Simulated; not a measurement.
# Photoemission of amorphous Ta2O5, part 6 of 7

How wide do site differences make the core lines of amorphous Ta2O5? Spin–orbit coupling is left out of the bands throughout.

DFT, PBEsol, plane-wave PAW, scalar-relativistic; PAW set soft_1.

So far. Step 4 (Dynamics at 1925 K): The starting moments have collapsed: the run ends non-magnetic. Step 5 (Dynamics at 300 K): No moment survives the cycle: this start ends non-magnetic.

## 7. Valence states (continued)

The DOS has structure finer than the step of the table below, so its rows give means over 1 eV, whole bins alone (the curve runs from -20.7 to 5.48 eV). Peaks (eV: height): total -16.3: 27.0, -4.8: 26.0, -0.9: 28.9, 4.5: 19.2; O 2p -6.2: 8.29, -4.8: 17.3, -0.9: 26.9, 4.5: 3.96; Ta 5d -16.6: 3.42, -6.2: 3.28, -4.9: 7.21, 4.5: 13.5; Ta 6p* -16.3: 0.715, -15.7: 0.447, -2.0: 0.474, 4.7: 0.935; Ta 6s -18.7: 1.11, -17.4: 1.56, -4.8: 0.941, 4.0: 0.545.

* holds the states left over by the projection beside any projected weight of its own. The DOS by E, zero at the valence-band maximum; means over each step; values in states/eV/cell:

| E (eV) | total | O 2p | Ta 5d | Ta 6p* | Ta 6s | O 2s |
| --- | --- | --- | --- | --- | --- | --- |
| -20 | 0 | 0 | 0 | 0 | 0 | 0 |
| -19 | 1.88 | 0.0218 | 0.128 | 0.0336 | 0.337 | 1.36 |
| -18 | 3.51 | 0.0264 | 0.337 | 0.0518 | 0.447 | 2.64 |
| -17 | 18.5 | 0.134 | 2.20 | 0.333 | 1.18 | 14.6 |
| -16 | 15.9 | 0.0971 | 1.55 | 0.446 | 0.249 | 13.5 |
| -15 | 0.228 | 0.00134 | 0.0126 | 0.00727 | 0.00250 | 0.204 |
| -14 | 0 | 0 | 0 | 0 | 0 | 0 |
| -13 | 0 | 0 | 0 | 0 | 0 | 0 |
| -12 | 0 | 0 | 0 | 0 | 0 | 0 |
| -11 | 0 | 0 | 0 | 0 | 0 | 0 |
| -10 | 0 | 0 | 0 | 0 | 0 | 0 |
| -9 | 0 | 0 | 0 | 0 | 0 | 0 |
| -8 | 0 | 0 | 0 | 0 | 0 | 0 |
| -7 | 0.0911 | 0.0609 | 0.0229 | 9.7e-4 | 0.00518 | 0.00126 |
| -6 | 6.73 | 4.48 | 1.82 | 0.0802 | 0.247 | 0.102 |
| -5 | 19.2 | 12.8 | 5.29 | 0.238 | 0.677 | 0.204 |
| -4 | 20.6 | 14.6 | 4.98 | 0.333 | 0.364 | 0.329 |
| -3 | 20.1 | 15.6 | 3.59 | 0.369 | 0.217 | 0.395 |
| -2 | 22.8 | 19.7 | 2.23 | 0.419 | 0.142 | 0.340 |
| -1 | 24.6 | 22.7 | 1.16 | 0.386 | 0.0803 | 0.237 |
| 0 | 5.82 | 5.52 | 0.196 | 0.0649 | 0.00910 | 0.0237 |
| 1 | 0 | 0 | 0 | 0 | 0 | 0 |
| 2 | 0 | 0 | 0 | 0 | 0 | 0 |
| 3 | 3.64 | 0.580 | 2.87 | 0.0978 | 0.0400 | 0.0479 |
| 4 | 16.8 | 3.22 | 12.2 | 0.625 | 0.392 | 0.338 |

This run's widths, added to any smearing of the DOS itself: Gaussian 0.15 eV, Lorentzian 0.05 eV plus 0.08 an eV of depth. Intensity against binding energy, zero at the valence-band maximum; values in % of the maximum within 13 eV:

```csv
binding energy (eV),21.2 eV,100 eV,150 eV,1486.7 eV,5414.7 eV
-1,1.61,1.51,1.55,1.50,1.26
0,21.8,22.0,22.0,9.08,5.88
1,99.7,99.6,99.6,44.9,30.7
2,89.4,82.2,82.0,59.3,49.2
3,79.0,63.8,63.1,73.5,68.0
4,80.8,58.5,57.2,88.8,86.3
5,75.8,51.4,49.8,90.6,91.0
6,27.1,18.8,18.4,33.0,32.9
7,5.37,4.04,4.11,7.29,7.01
8,1.88,1.71,1.89,3.50,3.12
9,1.04,1.22,1.48,2.92,2.45
10,0.678,1.11,1.47,3.09,2.47
11,0.480,1.21,1.71,3.79,2.93
12,-,1.54,2.29,5.23,3.97
13,-,2.29,3.54,8.23,6.17
14,-,4.22,6.66,15.6,11.6
15,-,11.1,17.7,41.6,30.5
16,-,32.3,51.7,123,90.3
17,-,34.7,55.4,134,101
18,-,16.3,26.1,62.9,48.1
19,-,7.26,11.6,27.8,21.4
20,-,3.14,4.99,11.9,9.14
```

Maxima picked by a test of local sharpness, so broad peaks and shoulders can be missing; peaks within 0.45 eV of a curve's cut are left out. Valence peaks, by row:

| photon energy (eV) | binding energy (eV) | height (% of the maximum within 13 eV) | main shell | its share (%) |
| --- | --- | --- | --- | --- |
| 21.2 | 4.642 | 85.46 | O 2p | 58.1 |
| 21.2 | 3.642 | 81.94 | O 2p | 63.9 |
| 21.2 | 1.942 | 90.09 | O 2p | 82.27 |
| 21.2 | 0.9916 | 100 | O 2p | 90.76 |
| 100 | 16.54 | 38.82 | O 2s | 95.74 |
| 100 | 4.542 | 59.3 | O 2p | 90.69 |
| 100 | 1.892 | 83.45 | O 2p | 96 |
| 100 | 0.9916 | 100 | O 2p | 97.75 |
| 150 | 16.54 | 61.98 | O 2s | 98.28 |
| 150 | 4.542 | 57.62 | O 2p | 93.23 |
| 150 | 1.892 | 83.25 | O 2p | 96.13 |
| 150 | 0.9916 | 100 | O 2p | 97.65 |
| 1487 | 16.54 | 149.4 | O 2s | 83.82 |
| 1487 | 4.692 | 100 | Ta 5d | 83.83 |
| 1487 | 2.092 | 59.91 | Ta 5d | 65.29 |
| 5415 | 16.59 | 111.4 | O 2s | 74.02 |
| 5415 | 4.742 | 100 | Ta 5d | 89.99 |

Shapes are the site's partial DOS without matrix elements, which overweights lines from ligand s bands. Intensity against emission energy less the core level's binding energy, zero at the valence-band maximum; read off at these points; values in % of the unpolarised maximum:

```
emission energy less the core level's binding energy (eV)  Ta L-beta5    O K  O K, E along x  O K, E along y  O K, E along z
                                                    -20.0        13.9  0.139           0.142           0.132           0.144
                                                    -19.0        18.1  0.207           0.213           0.191           0.217
                                                    -18.0        22.6  0.324           0.348           0.287           0.339
                                                    -17.0        25.7  0.483           0.540           0.404           0.505
                                                    -16.5        26.1  0.501           0.572           0.409           0.521
                                                    -16.0        25.7  0.456           0.525           0.374           0.467
                                                    -15.0        23.3  0.319           0.348           0.288           0.322
                                                    -14.0        20.5  0.291           0.296           0.282           0.294
                                                    -13.0        18.8  0.328           0.325           0.327           0.331
                                                    -12.0        18.8  0.402           0.393           0.407           0.407
                                                    -11.0        20.5  0.522           0.505           0.533           0.529
                                                    -10.0        24.2  0.722           0.689           0.744           0.732
                                                     -9.0        30.8   1.09            1.02            1.14            1.11
                                                     -8.0        41.3   1.96            1.74            2.12            2.01
                                                     -7.0        56.9   5.99            4.46            7.21            6.30
                                                     -6.0        76.1   21.1            18.0            23.0            22.4
                                                     -5.0        93.1   50.2            49.3            51.7            49.7
                                                     -4.0       100.0   63.6            67.0            58.9            64.8
                                                     -3.0        94.3   70.2            76.1            66.2            68.2
                                                     -2.0        79.8   87.7            91.3            88.1            83.6
                                                     -1.3        67.4   99.7            98.7            99.3             101
                                                     -1.2        65.6   99.9            98.4            99.5             102
                                                     -1.0        62.0   97.3            94.5            97.2             100
                                                      0.0        45.4   32.0            27.1            35.2            33.6
                                                      1.0        32.4   3.13            2.94            3.24            3.21
```

Window up to 5.5 eV. Shell moments, by row:

```csv
element,shell,occupied states an atom,centre of occupied part (eV),rms width of occupied part (eV),centre up to the window's top (eV),rms width up to the window's top (eV)
O,2s,1.697,-16.07,3.013,-15.54,4.412
O,2p,4.786,-2.754,1.795,-2.225,2.562
Ta,6s,0.4949,-11.59,6.595,-8.528,8.684
Ta,6p*,0.3453,-7.176,6.536,-2.77,7.694
Ta,5d,2.94,-6.152,5.125,-0.5991,6.337
```

ELF in the ab plane at fractional z = 0.281, with atoms of Ta and O within 0.2 Å of it. It is the smooth field of the valence electrons, not physical close to the nuclei.

Ten even steps from '0' (0.01) to '9' (0.82), each cell a mean:
```
221124541169983585782
101554321036651267631
003898521001211234431
004899731000002689984
103788510000003898896
101453100000001699996
000010001331000268742
200000026773001123465
710000158984113315879
821000268873125427737
720000145433213326868
300000011478731112687
000002212864851365432
000147753863863899951
000489995588845977983
001599688356415988983
000599578411112799841
100279997214541233210
221135653148983157621
342002321279995487872
342014641289994671583
```
Columns run along a (7.4 Å), rows up along b (7.4 Å). Atoms in or near the plane, at fractional coordinates: Ta at (0.83, 0.00), Ta at (0.52, 0.36), Ta at (0.91, 0.53), O at (0.80, 0.28), O at (0.30, 0.22).

Valence density in the ab plane at fractional z = 0.281, with atoms of Ta and O within 0.2 Å of it. It is the smooth field of the valence electrons, not physical close to the nuclei.

Ten even steps from '_' (0.0 e/Å³) to '@' (6.9 e/Å³), each cell a mean:
```
__________......________..____..++****--__
________......__________________::----..__
________..::..__________________......____
________....____________________..--::..__
________________________________::++++..__
________________________________::====..__
__________________________________......__
__________________________________..::::..
..________________..______________::==++++
::________________....____________--******
::________________......__________::++**++
__________________..====--..______..::--::
__________________--****++::____......____
________________..==****++::__..--==::____
__________..--::..::++++--..__::##%%--____
________..==@@**::........____::**##--____
________..++@@**::____________..::::..____
__________::==--..________________..______
____________....______......____..::::____
____________..________::::::....==**++::__
__________......______::::::..::**++**==__
```
Columns run along a (7.4 Å), rows up along b (7.4 Å). Atoms in or near the plane, at fractional coordinates: Ta at (0.83, 0.00), Ta at (0.52, 0.36), Ta at (0.91, 0.53), O at (0.80, 0.28), O at (0.30, 0.22).

Electrostatic potential energy in the ab plane at fractional z = 0.281, with atoms of Ta and O within 0.2 Å of it. With pseudopotentials it is smooth inside the atoms' cores, unlike the true potential.

Ten even steps from '_' (-52 eV) to '@' (13 eV), each cell a mean:
```
%%@@@@%%##++==++##%%@@@@%%%%##==..____--##
@@@@@@@@##****##%%@@@@@@@@@@%%**==::--++%%
@@@@@@%%##**%%%%%%@@@@@@@@@@@@%%##****%%@@
@@@@@@@@####%%@@@@@@@@@@@@@@@@@@##++++%%@@
@@@@@@@@@@@@@@@@@@@@@@@@@@@@@@@@**----##@@
@@@@@@@@@@@@@@@@@@@@@@@@@@@@@@@@**====##@@
%%@@@@@@@@@@@@@@@@@@@@@@@@@@@@@@%%##**####
##%%@@@@@@@@@@@@@@@@@@@@@@@@@@@@%%##++==++
++##@@@@@@@@@@@@@@%%@@@@@@@@@@@@##==..__..
--##%%@@@@@@@@@@@@%%%%%%%%@@@@%%##--______
==##@@@@@@@@@@@@%%##****##%%%%%%##==______
**%%@@@@@@@@@@@@##++::..--**%%%%%%**--::--
%%%%@@@@@@@@@@%%**::____..==##%%%%####**##
@@@@@@@@@@@@@@%%**::______==####====**%%%%
@@@@@@@@@@##++**##==..__::++%%++::::++%%@@
@@@@@@@@%%==::--**##++==**##%%**----++@@@@
@@@@@@@@%%--::--**%%%%%%%%%%@@%%****%%@@@@
@@@@@@@@@@**==++%%@@@@@@@@@@@@%%######%%@@
@@@@@@@@%%%%##%%%%@@@@%%%%%%%%##++====**%%
@@@@@@@@%%##**##%%@@@@**++**##++..__..--##
%%@@@@%%##++==++##%%@@**++**##==______::**
```
Columns run along a (7.4 Å; values clipped at the 3rd and 97th percentile), rows up along b (7.4 Å). Atoms in or near the plane, at fractional coordinates: Ta at (0.83, 0.00), Ta at (0.52, 0.36), Ta at (0.91, 0.53), O at (0.80, 0.28), O at (0.30, 0.22).

Recipe: projected DOS times atomic cross section and asymmetry factor (unpolarised light, 60° from the beam), occupied states only, Fermi edge at 20 K, a Lorentzian width of 0.05 eV growing by 0.08 eV per eV of binding energy, and a resolution of 0.15 eV. The files freeze Ta 4f, so the spectra stop above those lines. Curves are cut 10 eV under the photon energy, above any shell that the free atom's threshold puts out of reach, or at the lower edge of the window: 11.2 eV at 21.2 eV, 20.7 eV at 100 eV, 20.7 eV at 150 eV, 20.7 eV at 1486.7 eV and 20.7 eV at 5414.7 eV. A star in tables and legends marks shells that hold the states left over by the projection (0.7 % of the filled ones), a stand-in for orbitals that the files don't project on. Matrix elements of the solid and inelastic losses aren't modelled, nor non-dipole terms, which matter above 3 keV.

Share of each shell in the spectrum's area (%), by photon energy:

```
shell  21.2 eV  100 eV  150 eV  1486.7 eV  5414.7 eV
 O 2s      0.0    23.8    34.5       47.6       37.9
 O 2p     72.6    72.4    63.9        8.4        1.8
Ta 6s      0.0     0.1     0.2        1.3        4.4
Ta 5d     27.2     3.7     1.5       42.3       54.8
```

Cross sections used, in Mb an electron:

| shell | 21.2 eV | 100 eV | 150 eV | 1486.7 eV | 5414.7 eV |
| --- | --- | --- | --- | --- | --- |
| O 2s | - | 0.26 | 0.15 | 9.4e-4 | 2.4e-5 |
| O 2p | 2.7 | 0.29 | 0.098 | 6.3e-5 | 4.6e-7 |
| Ta 6s | 0.025 | 0.0085 | 0.0056 | 2.3e-4 | 2.4e-5 |
| Ta 5d | 5.2 | 0.059 | 0.0093 | 0.0012 | 5.2e-5 |

The largest force component on a free atom is 0.025 eV/Å, so the atoms are at rest for these settings too. The starting moments died away, so the state found is non-magnetic.

## 8. Z+1 stand-in on atom 1

System of this step: Ta7WO20. The cell holds 28 atoms: 1 W, 7 Ta and 20 O. Cell: a = 7.415 Å, b = 7.415 Å, c = 7.415 Å, α = 90.0°, β = 90.0°, γ = 90.0°.

An atom with a screened core hole acts much like the next element, so total energies with that element on different sites give core-level shifts.

The input, input.yaml:

```yaml
crystal:
  lattice:
    - [7.4148190106, 0.0, 0.0]
    - [0.0, 7.4148190106, 0.0]
    - [0.0, 0.0, 7.4148190106]
  atoms:
    - { symbol: W, position: [0.8284474964, 1.0032310135, 0.2812186214], spin: 0.6 }
    - { symbol: Ta, position: [0.2948034614, -0.0119195964, 0.3904814751], spin: -0.6 }
    - { symbol: Ta, position: [0.4468349621, 1.2011969701, 0.7857815774], spin: 0.6 }
    - { symbol: Ta, position: [0.8217543902, 0.2764670109, -0.0379415823], spin: -0.6 }
    - { symbol: Ta, position: [0.2996636767, 0.5714896785, 0.6503351781], spin: 0.6 }
    - { symbol: Ta, position: [1.3676011218, 0.7524761213, -0.0076963835], spin: -0.6 }
    - { symbol: Ta, position: [0.5228571789, 0.3606167144, 0.2939773893], spin: 0.6 }
    - { symbol: Ta, position: [0.9138182313, 0.5270838266, 0.3063492534], spin: -0.6 }
    - { symbol: O, position: [0.580028639, 1.0362882019, 0.3546864958] }
    - { symbol: O, position: [0.717646237, 0.2365981194, -0.2644062089] }
    - { symbol: O, position: [0.9042192049, 0.0493924376, 0.0345421678] }
    - { symbol: O, position: [0.8011442846, 1.2804229155, 0.2577980123] }
    - { symbol: O, position: [0.0238936026, 1.0186333225, 0.4330627692] }
    - { symbol: O, position: [0.4401048755, 0.5636633868, 0.1774620385] }
    - { symbol: O, position: [0.3712706351, 0.7502410561, 0.4937802565] }
    - { symbol: O, position: [0.1758156722, 0.7176292259, 0.8332729848] }
    - { symbol: O, position: [1.0854391129, 0.5205504875, 0.4881823021] }
    - { symbol: O, position: [0.6980094518, 0.5229887204, 0.428575805] }
    - { symbol: O, position: [0.2570123057, 0.3514868232, -0.162345909] }
    - { symbol: O, position: [0.3026763125, 0.2202050461, 0.2741176715] }
    - { symbol: O, position: [0.3084689055, 1.0501968112, 0.6394979534] }
    - { symbol: O, position: [0.9560257905, 0.4774132501, 0.0445424493] }
    - { symbol: O, position: [0.2209882333, 0.8420349208, 0.1921030528] }
    - { symbol: O, position: [0.4676993291, 0.9779578333, -0.0608804391] }
    - { symbol: O, position: [0.5024192799, 0.6157517399, 0.8189658291] }
    - { symbol: O, position: [0.5743384845, 0.287150654, 0.0295676153] }
    - { symbol: O, position: [0.8383945749, 0.7594990425, 0.2318554561] }
    - { symbol: O, position: [0.4394702425, 0.3645344823, 0.5534915459] }
magnetization:
  spin_polarized: true
kpoints:
  mp_grid: { grid: [2, 2, 2] }
scf:
  occupations: { method: fermi_dirac, width: 0.03 }
  n_extra_bands: 24
hamiltonian:
  xc: pbesol
  pseudopotentials: { kind: paw, paw: { folder: soft_1 }, xc_functional: pbe }
output:
  forces: true
  stress: true
```

Started as:

```bash
$ dft run input.yaml --threads 8 --pin off --max-ram 23552MiB --backend cpu --events-out ev --progress --plain --runs-dir out
```

Numbers of over 12 decimals in the logs are rounded to 6 here.

Log:

```text
[...]
Crystal: 28 atoms, lattice volume = 407.663 Å³
Basis set: ecut = 420 eV, 8025 PW (Γ), exchange–correlation on 100×100×100 points (8 copies of the dense FFT grid, shifted against one another)
Bands: 137, of which v1, the nominal top of the filled ones, is band 113 counted from 1 (112 counted from 0)
Symmetry: 1 space group operations
[...]
k-points: 8
[...]
Starting moments: Σ|m| = 4.8 μB on 8 of 28 sites
[...]
SCF iter   1: F=—  HF=-90153.783735 eV  |F-HF|=—  |Δ(HF+E_count)|=         —  Δρ=3.80e-2 (↑3.80e-2 ↓3.50e-2)  dr2=3.88e1  dr2_m=3.29e-1  M=0.394 μB ∫|m|=0.758 μB  β_m=0.30  ethr=3.10e-3  ⟨swp⟩=6.0  Hψ=7472  notcnv=0  defer=48
[...]
SCF iter  23: F=-90146.315153 eV  HF=-90146.315153 eV  |F-HF|=5.25e-9  |Δ(HF+E_count)|=   5.65e-9  Δρ=6.28e-7 (↑6.28e-7 ↓5.00e-7)  dr2=9.97e-9  dr2_m=8.39e-11  M=1.000 μB ∫|m|=1.051 μB  ethr=1.28e-11  ⟨swp⟩=3.0  Hψ=5692  notcnv=0
SCF 1 converged in 23 iterations: F = -90146.315153 eV  dr2 = 9.97e-9
[...]
SCF converged after 23 iterations
Magnetization: 1.0000 μB (113.0000 up, 112.0000 down)
Absolute magnetization: 1.0562 μB (∫|ρ↑−ρ↓|, with the PAW one-centre terms)
[...]
Per-site moments (μB) at R_I (Å): [(0.306315, 0.758468), (0.012602, 0.786096), (0.000672319, 0.757341), (0.00816667, 0.771457), (0.000925955, 0.759060), (0.000488704, 0.769451), (0.00585515, 0.759446), (0.031922, 0.758693), (0.0070549, 0.798774), (0.00270521, 0.772045), (0.013531, 0.771457), (0.010513, 0.842615), (0.00315293, 0.758468), (0.000955554, 0.759446), (0.00156559, 0.759060), (0.000340066, 0.769451), (-0.001 [...]
Free energy (F): -90146.315153 eV
[...]
Internal energy: -90146.299434 eV  (E = F + TS)
E sigma→0 (E₀):  -90146.307293 eV
Entropy (-TS):   -0.015719 eV (-0.561 meV/atom)
Fermi energy:    8.618408 eV
[...]
--- Forces (eV/Å), atoms counted from 1 ---
  atom   1  W      0.04609125     0.43019443     0.21329956
  atom   2  Ta     0.23957529    -0.13404976    -0.08141547
  atom   3  Ta     0.09799201     0.09292621     0.05949340
  atom   4  Ta    -0.02329277     0.42813024     0.14062517
  atom   5  Ta    -0.05667094    -0.03199240    -0.07787951
  atom   6  Ta     0.01385705    -0.05665201    -0.00490674
  atom   7  Ta     0.18859409     0.28453130     0.12484806
  atom   8  Ta     0.19512328     0.02971103    -0.01620612
  atom   9  O      0.91010613    -0.20301489    -0.45210376
  atom  10  O     -0.03574553    -0.05517704    -0.04272165
  atom  11  O     -0.07894845    -0.58831188     0.65265202
  atom  12  O      0.06113326    -0.39792375     0.04962939
  atom  13  O     -1.07815268    -0.17348773    -0.75099976
  atom  14  O     -0.03796260     0.05248752    -0.04418958
  atom  15  O     -0.00184152     0.07357891    -0.00595628
  atom  16  O      0.00098187     0.01386241     0.02138614
  atom  17  O      0.08963332     0.01813693     0.10356781
  atom  18  O     -0.34006603    -0.05090218     0.03480484
  atom  19  O     -0.00777798    -0.01872028     0.00447706
  atom  20  O     -0.03591132    -0.13778510     0.01661762
  atom  21  O     -0.09704152    -0.05604275    -0.09875750
  atom  22  O     -0.09195137    -0.13042588    -0.23169615
  atom  23  O     -0.04535890     0.08435662     0.06332867
  atom  24  O     -0.00241989     0.00560500    -0.00959441
  atom  25  O      0.00922725     0.00698046     0.02121472
  atom  26  O     -0.03963910     0.01235769    -0.00101416
  atom  27  O      0.13525994     0.55837530     0.28680655
  atom  28  O     -0.01483028    -0.05678177     0.02466348
  max |Σ_I F_I| component: 3.61e-5 eV/Å
--- Stress (GPa, compression-positive) ---
       -2.419927       0.276584      -1.682398
        0.276584       3.813764       2.602616
       -1.682398       2.602616       1.410816
  P = ⅓ Tr σ = 0.9349 GPa (9.349 kbar)
```

The job ended after 26 s (8 threads of Arm Neoverse V1, shared host; peak memory 2.3 GiB; 3.3 min of CPU time).

This step gave:

* free energy: -90146.3152 eV
* energy at zero smearing: -90146.3073 eV
* smearing term TS: 0.01572 eV
* Fermi energy: 8.618 eV
* magnetization: 1.0000 μB
* absolute magnetization: 1.056 μB
* pressure: 0.9349 GPa

The cell carries a net spin moment of 1.00 μB and an absolute one of 1.06 μB. Forces of up to 1.33 eV/Å remain, so this geometry is not at rest at this level.

(Part 6 of 7 ends here.)

[Logs are printed without paths, hosts, clocks, repeated set-up lines and the standing remarks that a program may print on its own settings, such as how far it seeks lower states.]

[Hosts, paths, dates, database ids (printed as entryN), source tags and the programs' standing remarks are cut or masked in the printed files.]

[Maps of the electrostatic potential energy from the program leave out the sawtooth potential of an applied field or a dipole correction, so their vacuum need not be flat; work functions include it.]
